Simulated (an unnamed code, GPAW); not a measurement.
# 1T-HgBrI monolayer: dipole along the normal against field, fitted and tested on a withheld row

System: 1T-HgBrI monolayer, 1 I, 1 Hg and 1 Br in the cell. Cell as run: a = 4.267, b = 4.267, c = 17.308 Å, angles 90.0, 90.0, 120.0°, 3 atoms.

Method: unnamed-code plane waves; layer without images along its normal, relaxation of atoms and in-plane cell; induced dipole against applied field (GPAW 26.7.0 and the unnamed code). Settings shared by all rows: cutoff 400 eV. The levels nearest the Fermi level on the mesh lie 1.74 eV apart, so the slab is gapped there: the smearing puts the Fermi level inside the gap, and from either face the ionisation energy is the work function plus 0.87 eV. Both are Kohn-Sham levels on the mesh, and semilocal gaps are too small, so the affinity tends to come out too large and the ionisation energy too small. The layer's cell and atoms come from the relaxation; spin-orbit coupling and temperature are left out.

Results; the value marked ? is withheld:

```tsv
field (V/Å)	dipole along the normal (e·Å)
-0.2	-0.1305
-0.1	-0.0860
-0.05	-0.0637
0	-0.0414
0.05	-0.0191
0.1	0.0032
0.2	0.0478
0.3	?
```

What dipole along the normal should the row at field = 0.3 V/Å hold? Fit a suitable law to the other rows.

**Law.** In a weak field the induced dipole is proportional to the field, so the points should lie on a straight line whose intercept is the permanent dipole. In symbols, p = c0 + c1 F, with dipole along the normal in e·Å.

**Fit.** Least squares on 7 rows: the means are -3.9651e-18 for F and -0.0413857 for the value; the sums about the means are Sxx = 0.105 and Sxy = 0.04681. So c1 = Sxy/Sxx = 0.44581 and c0 = -0.0413857 − c1 × (-3.9651e-18) = -0.041386.

```tsv
field (V/Å)	computed	fit	computed − fit
-0.2	-0.1305	-0.13055	0.00005
-0.1	-0.0860	-0.08597	-0.00003
-0.05	-0.0637	-0.06368	-0.00002
0	-0.0414	-0.04139	-0.00001
0.05	-0.0191	-0.01910	0.00000
0.1	0.0032	0.00320	0.00000
0.2	0.0478	0.04778	0.00002
```

The slope, 0.446 e Å²/V, is the response of the cell; times 14.40 eV Å it is a polarisability volume α of 6.42 Å³. Over the cell's area of 15.77 Å², 4πα/A = 5.12 Å, which in a slab model is d (1 − 1/ε).

**Prediction.** At field = 0.3 V/Å the law predicts 0.09236 e·Å. The computed value is 0.0924 e·Å, within one unit of its last digit of the prediction. The row lies beyond the fitted rows, so this is an extrapolation. The miss is of the size of the rounding of the printed values.

Wall times in the study that this comes from, which may hold more runs than are used here (GPAW, whole script, PBE, HgIBr, 3 atoms, k-mesh 9×9, cutoff 400 eV): 8 runs, 14 to 47 s each, on 1 thread of AMD EPYC 9R14 (Zen 4), shared host.

[Logs are printed without paths, hosts, clocks, repeated set-up lines and the standing remarks that a program may print on its own settings, such as how far it seeks lower states.]

[Hosts, paths, dates, database ids (printed as entryN), source tags and the programs' standing remarks are cut or masked in the printed files.]
